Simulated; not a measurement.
# Anchor groups on (CH=CH)1 between Au (111), adatom

How much does the anchor group change the conductance?

**Method.** Plane waves with PAW datasets, PBE, no spin-orbit coupling. The bridge and the tips are relaxed, the rest of the electrodes held; T(E) comes from matching to semi-infinite leads, and G is the program's own average at 300 K. Faces are 3×3 cells of 47 to 74 metal atoms in all. The error column is the largest term of the program's estimate.

Results:

| ends | G (G₀) | error term of G (%) |
| --- | --- | --- |
| amine ends | 0.042 | 50 |
| isocyanide ends | 0.11 | 34 |
| nitrile ends | 0.13 | 126 |
| thiolate ends | 0.80 | 23 |
| direct metal-carbon ends | 0.80 | 29 |

What this shows: The conductance runs from 0.042 G₀ (amine ends) to 0.80 G₀ (direct metal-carbon ends), a factor of 19. Rows within a factor of 1.5 of the best: thiolate ends and direct metal-carbon ends; the error terms don't order them.

**Limits.** One built geometry a row, whose anchor torsions and contact lengths can move G severalfold; rows with an error term over 50 % are rough, and junctions over 400 %, saturated chains with a gauche kink, phenylene ethynylenes twisted by over 30°, acetylide ends, chain electrodes and runs without the program's own G are left out. Semilocal functionals put frontier levels too near the Fermi level, so values are too high as a rule, most of all where a resonance reaches the Fermi level. No row is spin-polarised. Runs on some systems are kept out of this data set and are not in the table, so it may lack members of the series.

Wall times in the study that this comes from, which may hold more runs than are used here (SCF, transmission and DOS, PBE, k-mesh 4×4×1, cutoff 420 eV), all on 1 × NVIDIA GB200 (shared by up to 2 runs) with 16 threads of Arm Neoverse V2, shared host:

| formula | atoms | wall time |
| --- | --- | --- |
| H3Au37CN | 84 | 8.3 min |
| HAu37C2N | 82 | 7.3 min |
| H2Au47C4N2 | 55 | 3.5 min |
| HAu37CS | 80 | 2.8 min |
| HAu37C | 78 | 2.9 min |
